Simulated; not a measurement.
**Simulated STM of Pd(110)-(1x3)-I, hollow site**

Wanted: filled- and empty-state images of Pd(110)-(1x3)-I, hollow site.

Calculated with an electronic-structure code; plane-wave DFT, PBE, built-in PAW, in the first sound run; inputs show where later runs differ.

## (1) Starting point

The cell holds 16 atoms: 15 Pd and 1 I. Cell: a = 11.670 Å, b = 2.751 Å, c = 24.038 Å, α = 90.0°, β = 90.0°, γ = 90.0°. Vacuum lies along c.

## (2) Relaxing the slab

The structure is relaxed first, because levels and dipoles at a surface follow the positions of the outer atoms.

The input, input.yaml:

```yaml
crystal:
  lattice:
    - [11.67, 0.0, 0.0]
    - [0.0, 2.7506453788, 0.0]
    - [0.0, 0.0, 24.038495526]
  atoms:
    - { symbol: Pd, position: [0.0, 0.0, 0.3535995001] }
    - { symbol: Pd, position: [0.33333333, 0.0, 0.3535995001] }
    - { symbol: Pd, position: [0.66666667, 0.0, 0.3535995001] }
    - { symbol: Pd, position: [0.16666667, 0.5, 0.410812843] }
    - { symbol: Pd, position: [0.5, 0.5, 0.410812843] }
    - { symbol: Pd, position: [0.83333333, 0.5, 0.410812843] }
    - { symbol: Pd, position: [0.0, 0.0, 0.468026186] }
    - { symbol: Pd, position: [0.33333333, 0.0, 0.468026186] }
    - { symbol: Pd, position: [0.66666667, 0.0, 0.468026186] }
    - { symbol: Pd, position: [0.16666667, 0.5, 0.525239529] }
    - { symbol: Pd, position: [0.5, 0.5, 0.525239529] }
    - { symbol: Pd, position: [0.83333333, 0.5, 0.525239529] }
    - { symbol: Pd, position: [0.0, 0.0, 0.582452872] }
    - { symbol: Pd, position: [0.33333333, 0.0, 0.582452872] }
    - { symbol: Pd, position: [0.66666667, 0.0, 0.582452872] }
    - { symbol: I, position: [0.1666666667, 0.5, 0.6464004999] }
kpoints:
  mp_grid: { grid: [3, 10, 1] }
hamiltonian:
  xc: pbe
scf:
  occupations: { method: fermi_dirac, width: 0.1 }
  convergence: { dr2_threshold: 1.0e-08 }
efield:
  axis: 3
  dipole_correction: true
  ramp_position: 0.97
  ramp_width: 0.06
relax:
  f_tol: 0.015
  max_steps: 90
  constraints: [{ sites: [0, 1, 2, 3, 4, 5] }]
output:
  write_potential: true
  write_density: true
  volumetric_format: npy
```

Command:

```bash
dft run input.yaml --threads 4 --pin off --max-ram 12288MiB --backend cpu --events-out ev --progress --plain --runs-dir out
```

Numbers of over 12 decimals in the logs are rounded to 6 here.

The log of the run:

```text
Engine: dft, aarch64-unknown-linux-gnu
Pseudopotentials: kind: paw
Pseudopotential: Pd, paw, valence charge 18, recommended cutoff 420 eV (normal), Pd.paw
Pseudopotential: I, paw, valence charge 17, recommended cutoff 420 eV (normal), I.paw
Functional definition: PBE
  parameter kappa = 0.804
  parameter beta = 0.066725
  exchange = pbe_x(kappa = kappa, mu = beta*pi^2/3)
  correlation = pbe_c(beta = beta)
Crystal: 16 atoms, lattice volume = 771.636 Å³
Basis set: ecut = 420 eV, 15135 PW (Γ), exchange–correlation on 160×40×324 points (8 copies of the dense FFT grid, shifted against one another)
Bands: 173, of which v1, the nominal top of the filled ones, is band 144 counted from 1 (143 counted from 0)
Symmetry: 4 space group operations
Space group: Pmm2 (ITA 25), of the structure as read, at distance tolerance 9.2e-5 Å
k-points: 12 of 30
Non-local potential: Pd, projectors of the file, l = 0: 2, l = 1: 2, l = 2: 2, l = 3: 1
Non-local potential: I, projectors of the file, l = 0: 2, l = 1: 2, l = 2: 2, l = 3: 2
PAW form: soft (Blöchl's): semilocal exchange-correlation on the pseudo side does not see the compensation charge
PAW one-centre angular grid: Pd, 590 points (default); XC on 64 Gauss nodes
PAW one-centre angular grid: I, 590 points (default); XC on 64 Gauss nodes
Initial density: superposition of atomic densities (neutral atoms: chi_scale 0, normalization atom), corrected by the library's trained network
Initial wavefunctions: pseudopotential atomic-orbital guess
Functional: x = pbe(κ = 0.804, μ = 0.219515), c = pbe(β = 0.066725)
SCF iter   1: F=—  HF=-112099.935905 eV  |F-HF|=—  |Δ(HF+E_count)|=         —  Δρ=7.51e-3  dr2=2.20e0  ethr=1.77e-3  p=0.120 e·Å  D=2.82e-2 V/Å  ΔV_dip=-0.68 eV  dr2_dipole=4.01e-2  V_vac-E_F(+/−)=3.90/4.58 eV  ⟨swp⟩=7.9  Hψ=9486  notcnv=0  defer=116
efield: sawtooth ramp at fractional position 0.9700 (set: `efield.ramp_position`, or a place that a band, a saddle search or an elastic batch's reference lends), width 0.0600; the density the first Hamiltonian is built on has a dipole p = 0.120 e·Å; the dipole correction subtracts the counter field D = 2.82e-2 V/Å, which shifts the + side's vacuum level by -0.68 eV against the − side's; the planar-averaged density in the ramp window peaks in size at 6.6e-6 e/Å³
preconditioner: auto → LDOS  [metal: Δε(μ)=0.016 eV  Ē_g=6.723 eV  σ=0.100 eV  W_gap=0.04  n_scr=126 (ndim 8)  ℏωp=16.7 eV  f_vac=0.626  D(μ)=30.54/eV (n_scr^D=246)  β→1.0]
SCF iter   2: F=—  HF=-112099.873982 eV  |F-HF|=—  |Δ(HF+E_count)|=   6.19e-2  Δρ=5.31e-3  dr2=2.83e-1  ethr=7.66e-4  p=0.096 e·Å  D=2.26e-2 V/Å  ΔV_dip=-0.54 eV  dr2_dipole=2.27e-4  V_vac-E_F(+/−)=4.22/4.77 eV  ⟨swp⟩=2.1  Hψ=2519  notcnv=0  defer=164
SCF iter   3: F=—  HF=-112099.850845 eV  |F-HF|=—  |Δ(HF+E_count)|=   2.31e-2  Δρ=1.96e-3  dr2=1.81e-1  ethr=9.88e-5  p=0.094 e·Å  D=2.20e-2 V/Å  ΔV_dip=-0.53 eV  dr2_dipole=4.26e-4  V_vac-E_F(+/−)=4.20/4.73 eV  ⟨swp⟩=2.0  Hψ=3028  notcnv=0  defer=164
SCF iter   4: F=—  HF=-112099.841761 eV  |F-HF|=—  |Δ(HF+E_count)|=   9.08e-3  Δρ=1.14e-3  dr2=2.07e-2  ethr=6.30e-5  p=0.088 e·Å  D=2.06e-2 V/Å  ΔV_dip=-0.50 eV  dr2_dipole=1.03e-3  V_vac-E_F(+/−)=4.27/4.76 eV  ⟨swp⟩=2.4  Hψ=2708  notcnv=0  defer=164
SCF iter   5: F=—  HF=-112099.842104 eV  |F-HF|=—  |Δ(HF+E_count)|=   3.43e-4  Δρ=4.51e-4  dr2=5.66e-3  ethr=7.23e-6  p=0.089 e·Å  D=2.09e-2 V/Å  ΔV_dip=-0.50 eV  dr2_dipole=3.80e-4  V_vac-E_F(+/−)=4.27/4.77 eV  ⟨swp⟩=2.0  Hψ=2867  notcnv=0  defer=164
SCF iter   6: F=—  HF=-112099.842131 eV  |F-HF|=—  |Δ(HF+E_count)|=   2.70e-5  Δρ=1.87e-4  dr2=7.18e-4  ethr=1.97e-6  p=0.090 e·Å  D=2.11e-2 V/Å  ΔV_dip=-0.51 eV  dr2_dipole=3.60e-5  V_vac-E_F(+/−)=4.27/4.77 eV  ⟨swp⟩=1.9  Hψ=2310  notcnv=0  defer=164
SCF iter   7: F=—  HF=-112099.842129 eV  |F-HF|=—  |Δ(HF+E_count)|=   2.12e-6  Δρ=9.59e-5  dr2=1.27e-4  ethr=2.50e-7  p=0.090 e·Å  D=2.12e-2 V/Å  ΔV_dip=-0.51 eV  dr2_dipole=9.03e-7  V_vac-E_F(+/−)=4.27/4.77 eV  ⟨swp⟩=1.9  Hψ=2403  notcnv=0  defer=164
SCF iter   8: F=—  HF=-112099.842170 eV  |F-HF|=—  |Δ(HF+E_count)|=   4.15e-5  Δρ=4.16e-5  dr2=2.81e-5  ethr=4.43e-8  p=0.090 e·Å  D=2.12e-2 V/Å  ΔV_dip=-0.51 eV  dr2_dipole=1.17e-7  V_vac-E_F(+/−)=4.26/4.77 eV  ⟨swp⟩=2.0  Hψ=2656  notcnv=0  defer=164
SCF iter   9: F=—  HF=-112099.842278 eV  |F-HF|=—  |Δ(HF+E_count)|=   1.08e-4  Δρ=1.90e-5  dr2=5.60e-6  ethr=9.79e-9  p=0.090 e·Å  D=2.12e-2 V/Å  ΔV_dip=-0.51 eV  dr2_dipole=1.98e-7  V_vac-E_F(+/−)=4.26/4.77 eV  ⟨swp⟩=1.8  Hψ=2285  notcnv=0  defer=164
SCF iter  10: F=—  HF=-112099.842492 eV  |F-HF|=—  |Δ(HF+E_count)|=   2.14e-4  Δρ=7.84e-6  dr2=9.59e-7  ethr=1.95e-9  p=0.090 e·Å  D=2.11e-2 V/Å  ΔV_dip=-0.51 eV  dr2_dipole=1.74e-8  V_vac-E_F(+/−)=4.27/4.77 eV  ⟨swp⟩=1.8  Hψ=2463  notcnv=0  defer=162
SCF iter  11: F=—  HF=-112099.842493 eV  |F-HF|=—  |Δ(HF+E_count)|=   1.11e-6  Δρ=3.32e-6  dr2=1.75e-7  ethr=3.34e-10  p=0.090 e·Å  D=2.11e-2 V/Å  ΔV_dip=-0.51 eV  dr2_dipole=1.95e-10  V_vac-E_F(+/−)=4.27/4.77 eV  ⟨swp⟩=2.0  Hψ=2660  notcnv=0  defer=162
SCF iter  12: F=—  HF=-112099.842494 eV  |F-HF|=—  |Δ(HF+E_count)|=   3.84e-7  Δρ=1.66e-6  dr2=4.12e-8  ethr=6.11e-11  p=0.090 e·Å  D=2.12e-2 V/Å  ΔV_dip=-0.51 eV  dr2_dipole=4.35e-10  V_vac-E_F(+/−)=4.27/4.77 eV  ⟨swp⟩=2.2  Hψ=2775  notcnv=0  defer=162
SCF iter  13: F=—  HF=-112099.842494 eV  |F-HF|=—  |Δ(HF+E_count)|=   2.26e-8  Δρ=8.23e-7  dr2=1.29e-8  ethr=3.48e-12  p=0.090 e·Å  D=2.12e-2 V/Å  ΔV_dip=-0.51 eV  dr2_dipole=2.94e-10  V_vac-E_F(+/−)=4.27/4.77 eV  ⟨swp⟩=9.0  Hψ=12621  notcnv=0
SCF iter  14: F=-112099.842494 eV  HF=-112099.842494 eV  |F-HF|=9.01e-9  |Δ(HF+E_count)|=   4.53e-8  Δρ=3.79e-7  dr2=3.67e-9  ethr=3.48e-12  p=0.090 e·Å  D=2.12e-2 V/Å  ΔV_dip=-0.51 eV  dr2_dipole=1.47e-10  V_vac-E_F(+/−)=4.27/4.77 eV  ⟨swp⟩=8.0  Hψ=11877  notcnv=0
SCF 1 converged in 14 iterations: F = -112099.842494 eV  dr2 = 3.67e-9
  greatest PAW one-centre occupation: 0.999 electrons in one spin orbital (limit 2), on the Pd atom at site 13 (counted from 0), in its partial waves of l = 0
relax step   1: F+E_penalty+E_count = -112099.84249386 eV  Δ(F+E_penalty+E_count) = +0.000e0 eV  max|allowed force component| = 6.187e-1 eV/Å  Δτ_max = 0.0000 Å  (14 SCF iters, accepted)
Initial density: handed on by an earlier stage of this run
Initial wavefunctions: those handed on with the density
iter 1 solved again at ethr=2.90e-4 eV; its pass at ethr=3.10e-3 eV (dr2=8.31e-1 eV) is discarded
[...]
SCF iter   1: F=—  HF=-112100.046887 eV  |F-HF|=—  |Δ(HF+E_count)|=         —  Δρ=4.99e-4  dr2=2.66e-3  ethr=3.32e-6  p=0.070 e·Å  D=1.65e-2 V/Å  ΔV_dip=-0.40 eV  dr2_dipole=5.48e-5  V_vac-E_F(+/−)=4.41/4.80 eV  ⟨swp⟩=3.2  Hψ=3832  notcnv=0  defer=156
efield: sawtooth ramp at fractional position 0.9700 (set: `efield.ramp_position`, or a place that a band, a saddle search or an elastic batch's reference lends), width 0.0600; the density the first Hamiltonian is built on has a dipole p = 0.070 e·Å; the dipole correction subtracts the counter field D = 1.65e-2 V/Å, which shifts the + side's vacuum level by -0.40 eV against the − side's; the planar-averaged density in the ramp window peaks in size at 1.4e-6 e/Å³
preconditioner: auto → LDOS  [metal: Δε(μ)=0.021 eV  Ē_g=6.738 eV  σ=0.100 eV  W_gap=0.05  n_scr=126 (ndim 8)  ℏωp=16.7 eV  f_vac=0.618  D(μ)=31.77/eV (n_scr^D=260)  β→1.0]
SCF iter   2: F=—  HF=-112100.046778 eV  |F-HF|=—  |Δ(HF+E_count)|=   1.09e-4  Δρ=2.94e-4  dr2=1.61e-3  ethr=9.26e-7  p=0.069 e·Å  D=1.61e-2 V/Å  ΔV_dip=-0.39 eV  dr2_dipole=1.82e-4  V_vac-E_F(+/−)=4.42/4.80 eV  ⟨swp⟩=2.0  Hψ=3527  notcnv=0  defer=159
SCF iter   3: F=—  HF=-112100.046533 eV  |F-HF|=—  |Δ(HF+E_count)|=   2.44e-4  Δρ=1.16e-4  dr2=2.29e-4  ethr=5.60e-7  p=0.070 e·Å  D=1.63e-2 V/Å  ΔV_dip=-0.39 eV  dr2_dipole=2.07e-6  V_vac-E_F(+/−)=4.41/4.80 eV  ⟨swp⟩=2.1  Hψ=3043  notcnv=0  defer=159
SCF iter   4: F=—  HF=-112100.046514 eV  |F-HF|=—  |Δ(HF+E_count)|=   1.95e-5  Δρ=4.92e-5  dr2=4.10e-5  ethr=7.99e-8  p=0.069 e·Å  D=1.63e-2 V/Å  ΔV_dip=-0.39 eV  dr2_dipole=2.79e-7  V_vac-E_F(+/−)=4.41/4.80 eV  ⟨swp⟩=2.1  Hψ=2863  notcnv=0  defer=159
SCF iter   5: F=—  HF=-112100.046650 eV  |F-HF|=—  |Δ(HF+E_count)|=   1.37e-4  Δρ=2.08e-5  dr2=7.97e-6  ethr=1.43e-8  p=0.069 e·Å  D=1.63e-2 V/Å  ΔV_dip=-0.39 eV  dr2_dipole=2.20e-8  V_vac-E_F(+/−)=4.41/4.80 eV  ⟨swp⟩=2.0  Hψ=2816  notcnv=0  defer=159
SCF iter   6: F=—  HF=-112100.046860 eV  |F-HF|=—  |Δ(HF+E_count)|=   2.10e-4  Δρ=1.14e-5  dr2=1.98e-6  ethr=2.78e-9  p=0.069 e·Å  D=1.62e-2 V/Å  ΔV_dip=-0.39 eV  dr2_dipole=5.12e-9  V_vac-E_F(+/−)=4.41/4.80 eV  ⟨swp⟩=1.9  Hψ=2436  notcnv=0  defer=159
SCF iter   7: F=—  HF=-112100.046860 eV  |F-HF|=—  |Δ(HF+E_count)|=   5.16e-7  Δρ=5.45e-6  dr2=5.13e-7  ethr=6.92e-10  p=0.069 e·Å  D=1.62e-2 V/Å  ΔV_dip=-0.39 eV  dr2_dipole=1.51e-11  V_vac-E_F(+/−)=4.41/4.80 eV  ⟨swp⟩=1.8  Hψ=2351  notcnv=0  defer=159
SCF iter   8: F=—  HF=-112100.046861 eV  |F-HF|=—  |Δ(HF+E_count)|=   1.85e-7  Δρ=2.34e-6  dr2=1.29e-7  ethr=1.79e-10  p=0.069 e·Å  D=1.62e-2 V/Å  ΔV_dip=-0.39 eV  dr2_dipole=1.89e-9  V_vac-E_F(+/−)=4.41/4.80 eV  ⟨swp⟩=1.7  Hψ=2075  notcnv=0  defer=158
SCF iter   9: F=—  HF=-112100.046861 eV  |F-HF|=—  |Δ(HF+E_count)|=   1.42e-7  Δρ=7.68e-7  dr2=1.59e-8  ethr=4.51e-11  p=0.069 e·Å  D=1.62e-2 V/Å  ΔV_dip=-0.39 eV  dr2_dipole=1.29e-9  V_vac-E_F(+/−)=4.41/4.80 eV  ⟨swp⟩=1.6  Hψ=2023  notcnv=0  defer=158
SCF iter  10: F=-112100.046861 eV  HF=-112100.046861 eV  |F-HF|=7.90e-9  |Δ(HF+E_count)|=   1.75e-8  Δρ=2.82e-7  dr2=1.67e-9  ethr=3.48e-12  p=0.069 e·Å  D=1.62e-2 V/Å  ΔV_dip=-0.39 eV  dr2_dipole=8.97e-11  V_vac-E_F(+/−)=4.41/4.80 eV  ⟨swp⟩=8.1  Hψ=11645  notcnv=0
SCF 5 converged in 10 iterations: F = -112100.046861 eV  dr2 = 1.67e-9
relax step   5: F+E_penalty+E_count = -112100.04686083 eV  Δ(F+E_penalty+E_count) = -4.663e-4 eV  max|allowed force component| = 6.427e-3 eV/Å  Δτ_max = 0.0080 Å  (10 SCF iters, accepted)
NSCF: frozen V_eff on 12 k-points
the band table was solved once a step of the walk had ended and its energy, with any forces and stress, was formed, with the checks that follow a solve (9926 applications of the Hamiltonian). They found nothing against the state; the energy, forces and stress were not computed again (output.eigenvalues in the input reference)
SCF converged after 10 iterations
Free energy (F): -112100.046861 eV
Harris-Foulkes:  -112100.046861 eV  (|F-HF|=7.90e-9)
Internal energy: -112099.037531 eV  (E = F + TS)
E sigma→0 (E₀):  -112099.542196 eV
Entropy (-TS):   -1.009330 eV (-63.083 meV/atom)
Fermi energy:    2.966344 eV
Dipole field:    D = 0.016232 V/Å  (p = 0.069219 e·Å, saw-weighted, corrected)
Work function:   Φ+ = 4.4142 eV   Φ− = 4.8044 eV
Levels:          The Fermi level and band energies are counted from a zero that moves with the ramp; work functions are not
--- Per-component energies (eV) ---
  E_band       = -6965.600153
  E_kinetic    = 7892.810453
  E_local      = -459423.727694  (includes V_loc(G=0)·N_el)
  E_nonlocal   = 3175.256438
  E_hartree    = 225020.893546
  E_xc         = -2648.416568
  E_vxc        = -3288.935450  (∫ρ·V_xc dr)
  E_paw        = -61074.598915  (= ΣΔE_a)
  E_vpaw       = -5364.814374  (= ΣTr[D̂ρ^β])
  E_aug_tail   = 0.003325  (compensation charges beyond the density's cutoff)
  E_efield     = 0.000562  (sawtooth field / dipole correction)
  E_vefield    = 2.027489  (∫n·V_field dr)
  E_ewald      = 174958.741322
  E_smearing   = -1.009330  (= −TS)
  E_closure    = 0.000000  (closes the sum)
  Σ components = -112100.046861   (vs F -112100.046861, Δ=0.00e0)
--- Forces (eV/Å), atoms counted from 1 ---
  atom   1  Pd     0.02418296    -0.00000000     0.21187755
  atom   2  Pd    -0.02418296     0.00000000     0.21187755
  atom   3  Pd     0.00000000     0.00000000     0.33862381
  atom   4  Pd     0.00000000     0.00000000    -0.37765999
  atom   5  Pd     0.05089381    -0.00000000    -0.18482619
  atom   6  Pd    -0.05089381     0.00000000    -0.18482619
  atom   7  Pd     0.00163479    -0.00000000    -0.00313044
  atom   8  Pd    -0.00163479     0.00000000    -0.00313044
  atom   9  Pd     0.00000000     0.00000000    -0.00312680
  atom  10  Pd     0.00000000     0.00000000     0.00014838
  atom  11  Pd     0.00389442     0.00000000     0.00079389
  atom  12  Pd    -0.00389442     0.00000000     0.00079389
  atom  13  Pd    -0.00332165     0.00000000    -0.00607160
  atom  14  Pd     0.00332165    -0.00000000    -0.00607160
  atom  15  Pd     0.00000000     0.00000000    -0.00167701
  atom  16  I      0.00000000     0.00000000     0.00642748
  max |Σ_I F_I| component: 2.23e-5 eV/Å
--- Band table (eV; the first three rows and the last of 12) ---
  k-point 0: bands = [... 140 lower, 2.7250, 2.7648, 2.8101, 2.8396, 2.9562, 2.9575, 3.0280, 3.0809, ... 25 higher]
  k-point 1: bands = [... 140 lower, 2.7320, 2.7399, 2.7885, 2.8236, 2.8351, 2.9344, 2.9632, 3.0449, ... 25 higher]
  k-point 2: bands = [... 140 lower, 2.5782, 2.6118, 2.7065, 2.7792, 2.7927, 2.9083, 2.9139, 3.1788, ... 25 higher]
  k-point 11: bands = [... 140 lower, 3.0713, 3.0886, 3.0982, 3.1159, 5.4171, 5.4218, 5.5658, 5.6325, ... 25 higher]
--- Relaxed structure (5 steps of the walk, 5 accepted, 0 SCFs on fresh bases) ---
  F+E_penalty+E_count = -112100.04686083 eV   max|allowed force component| = 6.427e-3 eV/Å
  atoms:
    - { symbol: Pd, position: [1.6666666657894071e-9, 0.0, 0.3535995001] }
    - { symbol: Pd, position: [0.333333, 0.0, 0.3535995001] }
    - { symbol: Pd, position: [0.666667, 0.0, 0.3535995001] }
    - { symbol: Pd, position: [0.166667, 0.500000, 0.410812843] }
    - { symbol: Pd, position: [0.500000, 0.500000, 0.410812843] }
    - { symbol: Pd, position: [0.833333, 0.500000, 0.410812843] }
    - { symbol: Pd, position: [-0.00209491, 4.933805337462629e-19, 0.469736] }
    - { symbol: Pd, position: [0.335428, -4.933805337462624e-19, 0.469736] }
    - { symbol: Pd, position: [0.666667, 0, 0.470629] }
    - { symbol: Pd, position: [0.166667, 0.500000, 0.526617] }
    - { symbol: Pd, position: [0.495905, 0.500000, 0.532245] }
    - { symbol: Pd, position: [0.837429, 0.500000, 0.532245] }
    - { symbol: Pd, position: [0.00436004, -1.026849303682377e-18, 0.589077] }
    - { symbol: Pd, position: [0.328973, 1.0268493036823739e-18, 0.589077] }
    - { symbol: Pd, position: [0.666667, 0, 0.583951] }
    - { symbol: I, position: [0.166667, 0.500000, 0.664050] }
```

It took 5.5 min on 4 threads of Arm Neoverse V1, shared host; peak memory 3 GiB.

Step by step:

| step | energy less that of the first step (eV) | largest force component (eV/Å) |
| --- | --- | --- |
| 1 | 0.0000 | 0.6187 |
| 2 | -0.1720 | 0.1393 |
| 3 | -0.1935 | 0.0779 |
| 4 | -0.2039 | 0.0309 |
| 5 | -0.2044 | 0.0064 |

Forces are held to the 4 operations that the run works with; a distortion that breaks them can't arise in this run.

The atoms that moved most (Å):

| atom | dx | dy | dz | length |
| --- | --- | --- | --- | --- |
| I16 | 0.000 | 0.000 | 0.424 | 0.424 |
| Pd12 | 0.048 | 0.000 | 0.168 | 0.175 |
| Pd11 | -0.048 | 0.000 | 0.168 | 0.175 |
| Pd13 | 0.051 | 0.000 | 0.159 | 0.167 |
| Pd14 | -0.051 | 0.000 | 0.159 | 0.167 |
| Pd9 | 0.000 | 0.000 | 0.063 | 0.063 |
| Pd8 | 0.024 | 0.000 | 0.041 | 0.048 |
| Pd7 | -0.024 | 0.000 | 0.041 | 0.048 |

The relaxed structure:

```cif
data_structure
_symmetry_space_group_name_H-M 'P 1'
_symmetry_Int_Tables_number 1
_cell_length_a 11.6700
_cell_length_b 2.7506
_cell_length_c 24.0385
_cell_angle_alpha 90.000
_cell_angle_beta 90.000
_cell_angle_gamma 90.000
_cell_volume 771.64
loop_
_atom_site_label
_atom_site_type_symbol
_atom_site_fract_x
_atom_site_fract_y
_atom_site_fract_z
_atom_site_occupancy
Pd1 Pd 0.00000 0.00000 0.35360 1
Pd2 Pd 0.33333 0.00000 0.35360 1
Pd3 Pd 0.66667 0.00000 0.35360 1
Pd4 Pd 0.16667 0.50000 0.41081 1
Pd5 Pd 0.50000 0.50000 0.41081 1
Pd6 Pd 0.83333 0.50000 0.41081 1
Pd7 Pd 0.99791 0.00000 0.46974 1
Pd8 Pd 0.33543 0.00000 0.46974 1
Pd9 Pd 0.66667 0.00000 0.47063 1
Pd10 Pd 0.16667 0.50000 0.52662 1
Pd11 Pd 0.49590 0.50000 0.53224 1
Pd12 Pd 0.83743 0.50000 0.53224 1
Pd13 Pd 0.00436 0.00000 0.58908 1
Pd14 Pd 0.32897 0.00000 0.58908 1
Pd15 Pd 0.66667 0.00000 0.58395 1
I16 I 0.16667 0.50000 0.66405 1
```

This step gave:

| Quantity | Value |
| --- | --- |
| energy at zero smearing | -112099.5422 eV |
| work function, upper face | 4.414 eV |
| work function, lower face | 4.804 eV |
| dipole along the normal | 0.06922 e·Å |
| step between the vacuum levels | -0.3902 eV |

The relaxation took 5 steps and lowered the energy by 0.20 eV; the largest force on the free atoms ends at 0.0064 eV/Å.

The work function of the upper face is 4.41 eV.

(Part 1 of 3 ends here.)

[Logs are printed without paths, hosts, clocks, repeated set-up lines and the standing remarks that a program may print on its own settings, such as how far it seeks lower states.]

[Hosts, paths, dates, database ids (printed as entryN), source tags and the programs' standing remarks are cut or masked in the printed files.]
